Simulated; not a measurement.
# Calculated records

```json
{"subject": "Lattice dynamics of LaH3 (model cell, started as ReO3 type)", "lattice_ang": [[4.6307, 0.0, 0.0], [0.0, 4.6307, 0.0], [0.0, 0.0, 4.6307]], "atoms": [["La", 0.0, 0.0, 0.0], ["H", 0.5, 0.0, 0.0], ["H", 0.0, 0.5, 0.0], ["H", 0.0, 0.0, 0.5]], "method": "DFT PBE, scalar-relativistic, plane waves, PAW", "program": "unnamed code", "settings_of_one_run": "cutoff 420 eV, 8×8×8 k-mesh, 4×4×4 q-mesh, fixed occupations", "cost": "4 runs, 4.7 min in all on 4 threads of Arm Neoverse V2, shared host (the runs of this entry)", "notes": "The structure was built from a prototype and need not be the compound’s stable phase. The program’s warnings: vibrations at or below zero. Spin-orbit coupling is left out, which can matter for the heavy elements here. The starting cell was built on a prototype and not taken from a measurement, so the phase need not exist. With the macroscopic field of the longitudinal modes the top of the zone-centre spectrum lies at 1384 cm⁻¹, against 1140 cm⁻¹ without it. These are harmonic frequencies at zero temperature: anharmonic shifts, linewidths and thermal expansion are left out.", "results": {"space_group_after_relaxation_within_0p01_a": "Pm-3m", "volume_per_atom": "24.8 Å³", "gap_on_the_k_mesh": "2.20 eV", "highest_optical_mode_at_the_zone_centre_no_lo_to_term": "1140 cm⁻¹", "top_of_the_zone_centre_spectrum_with_the_field": "1384 cm⁻¹", "lowest_optical_zone_centre_mode": "-254 cm⁻¹", "mean_high_frequency_dielectric_constant": "3.12", "largest_born_charge_third_of_the_trace": "3.21 e", "lowest_mode_on_the_q_mesh_acoustic_modes_at_gamma_apart": "-254 cm⁻¹", "highest_frequency_on_the_path_or_at_a_solved_wavevector": "1534 cm⁻¹", "imaginary_modes_on_the_4x4x4_q_mesh": "yes"}}
```

[Logs are printed without paths, hosts, clocks, repeated set-up lines and the standing remarks that a program may print on its own settings, such as how far it seeks lower states.]

[Hosts, paths, dates, database ids (printed as entryN), source tags and the programs' standing remarks are cut or masked in the printed files.]
